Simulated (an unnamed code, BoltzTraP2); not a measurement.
# Sr2TeSe (invented, started as CuAu-ordered zincblende): band edges, effective masses and transport, part 2 of 3

Wanted: the gap, valleys, effective masses and constant-relaxation-time transport of Sr2TeSe (invented, started as CuAu-ordered zincblende).

unnamed code; DFT PBEsol, scalar-relativistic, plane waves, PAW.

So far, gap on the ground-state mesh (eV): step 2 (a first look on a coarse mesh) 2.30; step 3 (relaxing cell and atoms) 2.33; step 4 (relaxing cell and atoms, k-mesh 6×6×4, smearing width 0.02 eV) 2.29. The relaxed cell has a = 5.028, c = 7.085 Å (conventional setting).

## 5. Tighter thresholds

The runs that follow take small differences, which need a base closer to rest than an ordinary relaxation gives.

Contents of input.yaml:

```yaml
crystal:
  lattice:
    - [5.0279349208, 0.0, 0.0]
    - [0.0, 5.0279349208, 0.0]
    - [0.0, 0.0, 7.0851775202]
  atoms:
    - { symbol: Se, position: [0.0, 0.0, 0.0] }
    - { symbol: Te, position: [0.5, 0.5, 0.5] }
    - { symbol: Sr, position: [0.0, 0.5, 0.2283973019] }
    - { symbol: Sr, position: [0.5, 0.0, 0.7716026981] }
kpoints:
  mp_grid: { grid: [6, 6, 4] }
hamiltonian:
  xc: pbesol
scf:
  occupations: { method: fixed }
output:
  forces: true
  stress: true
  eigenvalues: true
relax:
  adjacent_minimum: "off"
  f_tol: 0.001
  max_steps: 60
  cell: { stress_tol: 0.01 }
```

Started as:

```
$ dft run input.yaml --threads 2 --pin off --max-ram 5120MiB --backend cpu --events-out ev --progress --plain --runs-dir out
```

Numbers of over 12 decimals in the logs are rounded to 6 here.

Log:

```text
[...]
Crystal: 4 atoms, lattice volume = 179.114 Å³
Basis set: ecut = 420 eV, 3547 PW (Γ), exchange–correlation on 72×72×96 points (8 copies of the dense FFT grid, shifted against one another)
Bands: 32, of which v1, the nominal top of the filled ones, is band 26 counted from 1 (25 counted from 0)
Symmetry: 8 space group operations
[...]
k-points: 30 of 144 (time reversal used)
[...]
--- Relaxed structure (5 steps of the walk, 5 accepted, 1 SCFs on fresh bases) ---
[...]
cell:  # Å, volume = 179.0394 Å³
    - [5.056282, 0, 3.9783798642003e-18]
    - [0, 5.056282, 0]
    - [5.606183855729654e-18, 0, 7.003030]
  atoms:
    - { symbol: Se, position: [0, 0, 0] }
    - { symbol: Te, position: [0.5, 0.5, 0.5] }
    - { symbol: Sr, position: [0, 0.5, 0.227801] }
    - { symbol: Sr, position: [0.5, 0, 0.772199] }
[key lines of the parts left out:]
SCF converged after 7 iterations
Free energy (F): -19316.407204 eV
Fermi energy:    3.366542 eV
P = ⅓ Tr σ = -0.0004 GPa (-0.004 kbar)
```

The job ended after 44 s (2 threads of Arm Neoverse V2, shared host; peak memory 0.48 GiB; 88 s of CPU time).

Step by step:

| step | energy less that of the first step (eV) | largest force component (eV/Å) | pressure (GPa) | volume (Å³) |
| --- | --- | --- | --- | --- |
| 1 | 0.0000 | 0.0005 | 0.00 | 179.11 |
| 2 | 0.0000 | 0.0002 | 0.00 | 179.11 |
| 3 | -0.0001 | 0.0029 | 0.00 | 179.04 |
| 4 | -0.0001 | 0.0005 | 0.00 | 179.05 |
| 5 | -0.0001 | 0.0001 | 0.00 | 179.04 |
| 6* | -0.0001 | 0.0001 | 0.00 | 179.04 |

Relaxation steps marked * repeat the geometry before them on a plane-wave basis chosen anew for their cell, so energy and pressure can jump there.

The run keeps the 8 symmetry operations that it works with, so distortions that break them were not tested.

| conventional cell, symmetrised | before | after | change |
| --- | --- | --- | --- |
| a (Å) | 5.028 | 5.056 | +0.6 % |
| b (Å) | 5.028 | 5.056 | +0.6 % |
| c (Å) | 7.085 | 7.003 | -1.2 % |
| volume (Å³/atom) | 44.78 | 44.76 | -0.0 % |

Final coordinates:

```cif
data_structure
_symmetry_space_group_name_H-M 'P 1'
_symmetry_Int_Tables_number 1
_cell_length_a 5.0563
_cell_length_b 5.0563
_cell_length_c 7.0030
_cell_angle_alpha 90.000
_cell_angle_beta 90.000
_cell_angle_gamma 90.000
_cell_volume 179.04
loop_
_atom_site_label
_atom_site_type_symbol
_atom_site_fract_x
_atom_site_fract_y
_atom_site_fract_z
_atom_site_occupancy
Se1 Se 0.00000 0.00000 0.00000 1
Te2 Te 0.50000 0.50000 0.50000 1
Sr3 Sr 0.00000 0.50000 0.22780 1
Sr4 Sr 0.50000 0.00000 0.77220 1
```

This step gave:

```
free energy                         : -19316.4072 eV
pressure                            : -4.27e-4 GPa
volume per atom                     : 44.76 Å³
gap on the ground-state mesh        : 2.326 eV
direct gap on the ground-state mesh : 2.365 eV
```

The cell shrank by 0.0 % in volume.

## 6. Band mesh and path

A mesh of 12×12×8 points at fixed density shows where the extrema lie and feeds the interpolation.

Contents of input.yaml:

```yaml
crystal:
  lattice:
    - [5.0562819386, 0.0, 0.0]
    - [0.0, 5.0562819386, 0.0]
    - [0.0, 0.0, 7.0030301264]
  atoms:
    - { symbol: Se, position: [0.0, 0.0, 0.0] }
    - { symbol: Te, position: [0.5, 0.5, 0.5] }
    - { symbol: Sr, position: [0.0, 0.5, 0.2278011596] }
    - { symbol: Sr, position: [0.5, 0.0, 0.7721988404] }
kpoints:
  mp_grid: { grid: [6, 6, 4] }
  band_path:
    path:
      - [[0.0, 0.0, 0.0], [0.0, 0.5, 0.0], [0.5, 0.5, 0.0], [0.0, 0.0, 0.0], [0.0, 0.0, 0.5], [0.0, 0.5, 0.5], [0.5, 0.5, 0.5], [0.0, 0.0, 0.5]]
      - [[0.0, 0.5, 0.0], [0.0, 0.5, 0.5]]
      - [[0.5, 0.5, 0.0], [0.5, 0.5, 0.5]]
    npoints: 8
hamiltonian:
  xc: pbesol
scf:
  occupations: { method: gaussian, width: 0.01 }
  n_extra_bands: 10
output:
  eigenvalues: true
  boltztrap: { nscf_kmesh: [12, 12, 8] }
checkpoint:
  read: start.run
  write: ck
  compress: false
  write_wavefunctions: false
  write_every: 100000
```

Log:

```text
Warning: checkpoint.read: basis.xc_grid differs: saved 2, current 1 (points along each axis for each point of the dense box; where the key is left out runs that use forces, runs that use the stress, dielectric runs by a finite field, finite-displacement phonons, runs of phonons.displacement_patterns under a GGA or a meta-GGA, phonons by method: dfpt, dielectric runs by the response, runs on support functions, runs on [...]
[...]
Crystal: 4 atoms, lattice volume = 179.039 Å³
Basis set: ecut = 420 eV, 3523 PW (Γ)
Bands: 36, of which v1, the nominal top of the filled ones, is band 26 counted from 1 (25 counted from 0)
Symmetry: 8 space group operations
[...]
k-points: 30 of 144 (time reversal used)
[...]
SCF iter   1: F=—  HF=-19316.407226 eV  |F-HF|=—  |Δ(HF+E_count)|=         —  Δρ=4.17e-7  dr2=4.44e-10  ethr=4.64e-8  ⟨swp⟩=5.2  Hψ=10348  notcnv=0
eigensolver tolerance schedule: the retry pair's looser diagonalisation over-reported the residual by 54353.82 of it (diagonalisation noise at 4.36 of the residual, at the tolerance the schedule requests for it); recorded, not acted on — ethr = c·dr2/N_el stays at c = 1.0e-1
[...]
SCF iter   2: F=-19316.407226 eV  HF=-19316.407226 eV  |F-HF|=1.42e-10  |Δ(HF+E_count)|=   2.08e-7  Δρ=2.51e-7  dr2=1.45e-10  ethr=1.00e-12  ⟨swp⟩=8.1  Hψ=4833  notcnv=0
SCF 1 converged in 2 iterations: F = -19316.407226 eV  dr2 = 1.45e-10
[...]
NSCF: frozen V_eff on 75 k-points
[...]
SCF converged after 2 iterations
Free energy (F): -19316.407226 eV
[...]
Internal energy: -19316.407226 eV  (E = F + TS)
E sigma→0 (E₀):  -19316.407226 eV
Fermi energy:    4.529510 eV
[...]
--- Band table (eV; the first three rows and the last of 30) ---
  k-point 0: bands = [... 22 lower, 2.7447, 2.9396, 3.3275, 3.3275, 5.6924, 6.5150, 7.6946, 8.2850, ... 6 higher]
  k-point 1: bands = [... 22 lower, 2.7501, 2.7501, 3.3076, 3.3076, 6.2501, 6.7109, 8.0691, 8.1182, ... 6 higher]
  k-point 2: bands = [... 22 lower, 2.7559, 2.7559, 3.2875, 3.2875, 6.9601, 7.0787, 7.9516, 8.0111, ... 6 higher]
  k-point 29: bands = [... 22 lower, 2.6935, 2.6935, 3.0982, 3.1835, 6.4112, 6.7196, 7.7428, 7.7428, ... 6 higher]
```

It took 46 s on 2 threads; peak memory 0.68 GiB.

The electronic bands at the labelled points (eV, zero at the Fermi level of the run; v1 is the highest filled band, c1 the lowest empty one):

| point | v4 | v3 | v2 | v1 | c1 | c2 | c3 | c4 |
| --- | --- | --- | --- | --- | --- | --- | --- | --- |
| Γ | -1.78 | -1.59 | -1.20 | -1.20 | 1.16 | 1.99 | 3.17 | 3.76 |
| halfway | -1.77 | -1.65 | -1.56 | -1.18 | 1.79 | 2.55 | 3.34 | 3.35 |
| X | -1.82 | -1.76 | -1.69 | -1.16 | 2.54 | 3.17 | 3.18 | 3.57 |
| halfway | -1.63 | -1.51 | -1.49 | -1.28 | 1.95 | 2.36 | 3.30 | 3.46 |
| M | -1.39 | -1.35 | -1.35 | -1.31 | 1.69 | 1.98 | 3.19 | 3.19 |
| halfway | -1.98 | -1.48 | -1.42 | -1.36 | 1.84 | 2.58 | 3.30 | 3.33 |
| Γ | -1.78 | -1.59 | -1.20 | -1.20 | 1.16 | 1.99 | 3.17 | 3.76 |
| halfway | -1.78 | -1.78 | -1.22 | -1.22 | 1.72 | 2.18 | 3.54 | 3.59 |
| Z | -1.77 | -1.77 | -1.24 | -1.24 | 2.43 | 2.55 | 3.42 | 3.48 |
| halfway | -1.78 | -1.63 | -1.44 | -1.22 | 2.81 | 2.94 | 3.48 | 3.57 |
| R | -1.78 | -1.46 | -1.45 | -1.20 | 3.06 | 3.16 | 3.62 | 3.75 |
| halfway | -1.97 | -1.55 | -1.42 | -1.40 | 2.38 | 2.77 | 3.29 | 3.39 |
| A | -1.84 | -1.84 | -1.43 | -1.35 | 1.88 | 2.19 | 3.21 | 3.21 |
| halfway | -1.93 | -1.58 | -1.50 | -1.36 | 2.69 | 3.19 | 3.32 | 3.35 |
| Z | -1.77 | -1.77 | -1.24 | -1.24 | 2.43 | 2.55 | 3.42 | 3.48 |
| jump to X | -1.82 | -1.76 | -1.69 | -1.16 | 2.54 | 3.17 | 3.18 | 3.57 |
| halfway | -1.77 | -1.60 | -1.55 | -1.18 | 2.77 | 3.21 | 3.40 | 3.57 |
| R | -1.78 | -1.46 | -1.45 | -1.20 | 3.06 | 3.16 | 3.62 | 3.75 |
| jump to M | -1.39 | -1.35 | -1.35 | -1.31 | 1.69 | 1.98 | 3.19 | 3.19 |
| halfway | -1.54 | -1.54 | -1.41 | -1.33 | 1.78 | 2.08 | 3.20 | 3.20 |
| A | -1.84 | -1.84 | -1.43 | -1.35 | 1.88 | 2.19 | 3.21 | 3.21 |

The path shows an indirect gap of 2.33 eV (valence top at X, conduction bottom at Γ). The least direct gap is 2.37 eV.

## 7. Curvature at the band edges

Central differences along 13 directions give the curvature at each extremum. Two step lengths are used, which the caption names.

input.yaml, the sections that differ from step 6:

```yaml
kpoints:
  mp_grid: { grid: [6, 6, 4] }
output:
  eigenvalues: true
  eigenstates:
    kpoints:
      - [0.0, 0.0, 0.0]
      - [0.006437858, 0.0, 0.0]
      - [0.0, 0.006437858, 0.0]
      - [0.0, 0.0, 0.008916535]
      - [0.004552253, 0.004552253, 0.0]
      - [0.004552253, -0.004552253, 0.0]
      - [0.004552253, 0.0, 0.006304942]
      - [0.004552253, 0.0, -0.006304942]
      [... 204 more points cut here ...]
# crystal, hamiltonian, scf, checkpoint: as in step 6
```

Log:

```text
[...]
Crystal: 4 atoms, lattice volume = 179.039 Å³
Basis set: ecut = 420 eV, 3523 PW (Γ)
Bands: 36, of which v1, the nominal top of the filled ones, is band 26 counted from 1 (25 counted from 0)
Symmetry: 8 space group operations
[...]
k-points: 30 of 144 (time reversal used)
[...]
SCF iter   2: F=-19316.407226 eV  HF=-19316.407226 eV  |F-HF|=1.42e-10  |Δ(HF+E_count)|=   2.08e-7  Δρ=2.51e-7  dr2=1.45e-10  ethr=1.00e-12  ⟨swp⟩=8.1  Hψ=4833  notcnv=0
SCF 1 converged in 2 iterations: F = -19316.407226 eV  dr2 = 1.45e-10
[...]
SCF converged after 2 iterations
Free energy (F): -19316.407226 eV
[...]
Internal energy: -19316.407226 eV  (E = F + TS)
E sigma→0 (E₀):  -19316.407226 eV
Fermi energy:    4.529510 eV
[...]
--- Band table (eV; the first three rows and the last of 30) ---
  k-point 0: bands = [... 22 lower, 2.7447, 2.9396, 3.3275, 3.3275, 5.6924, 6.5150, 7.6946, 8.2850, ... 6 higher]
  k-point 1: bands = [... 22 lower, 2.7501, 2.7501, 3.3076, 3.3076, 6.2501, 6.7109, 8.0691, 8.1182, ... 6 higher]
  k-point 2: bands = [... 22 lower, 2.7559, 2.7559, 3.2875, 3.2875, 6.9601, 7.0787, 7.9516, 8.0111, ... 6 higher]
  k-point 29: bands = [... 22 lower, 2.6935, 2.6935, 3.0982, 3.1835, 6.4112, 6.7196, 7.7428, 7.7428, ... 6 higher]
```

The job ended after 56 s (2 threads; peak memory 0.85 GiB).

This step gave:

| Quantity | Value |
| --- | --- |
| gap | 2.326 eV |
| least direct gap at the extrema | 2.365 eV |

Principal masses from central differences at 0.008 and 0.03 1/Å; none where several bands meet, where no mass tensor could be fitted or where the gap at the point is too small for a parabola. Band extrema:

| band | point | k1 | k2 | k3 | valleys in the zone | degeneracy | E - E_VBM (eV) | direct gap there (eV) | m1 (m_e) | m2 (m_e) | m3 (m_e) | DOS mass of one valley (m_e) | conductivity mass (m_e) | non-parabolicity (1/eV) |
| --- | --- | --- | --- | --- | --- | --- | --- | --- | --- | --- | --- | --- | --- | --- |
| conduction | Γ | 0 | 0 | 0 | 1 | 1 | 2.326 | 2.365 | 0.289 | 0.361 | 0.361 | 0.335 | 0.333 | - |
| conduction | M | -0.5 | -0.5 | 0 | 1 | 1 | 2.855 | 3.005 | 1.71 | 2.25 | 2.25 | 2.05 | 2.04 | - |
| valence | X | 0 | -0.5 | 0 | 2 | 1 | 0 | 3.705 | 1.95 | 8.3 | 12.7 | 5.91 | 4.22 | - |
| valence | M | -0.5 | -0.5 | 0 | 1 | 1 | -0.15 | 3.005 | 1.63 | 1.63 | 9.86 | 2.96 | 2.25 | - |

Cartesian directions of the cell. Directional masses, by row:

| band | point | branch from the edge | offset from the edge (eV) | m along 100 (m_e) | m along 010 (m_e) | m along 001 (m_e) | m along 110 (m_e) | m along 101 (m_e) | m along 011 (m_e) | m along 111 (m_e) |
| --- | --- | --- | --- | --- | --- | --- | --- | --- | --- | --- |
| conduction | Γ | 1 | 0 | 0.361 | 0.361 | 0.289 | 0.361 | 0.321 | 0.321 | 0.333 |
| conduction | M | 1 | 0 | 2.24 | 2.24 | 1.72 | 2.27 | 1.94 | 1.94 | 2.04 |
| valence | X | 1 | 0 | 1.96 | 12.8 | 8.36 | 3.38 | 3.15 | 10.1 | 4.21 |
| valence | M | 1 | 0 | 1.62 | 1.62 | 9.15 | 1.62 | 2.81 | 2.81 | 2.27 |
| valence | M | 2 | 0.0366 | - | - | 0.886 | - | 1.89 | 1.89 | 2.97 |
| valence | M | 3 | 0.0366 | 6.45 | 6.45 | 0.886 | 12.1 | 1.63 | 1.63 | 2.28 |

Band alignment, in eV, zero at the valence-band maximum:

|  | energy (eV) |
| --- | --- |
| conduction Γ | 2.33 |
| conduction M | 2.85 |
| valence X | 0.00 |
| valence M | -0.15 |
| valence M | -0.19 |
| valence M | -0.19 |

The refined gap is 2.326 eV, within a few meV of the value on the ground-state mesh. Spin–orbit coupling is left out, and with these heavy atoms it can move the edges and change the masses.

[end of part 2 of 3]

[Launcher and loader lines and one remark on files are left out of these logs.]

[Logs are printed without paths, hosts, clocks, repeated set-up lines and the standing remarks that a program may print on its own settings, such as how far it seeks lower states.]

[Hosts, paths, dates, database ids (printed as entryN), source tags and the programs' standing remarks are cut or masked in the printed files.]
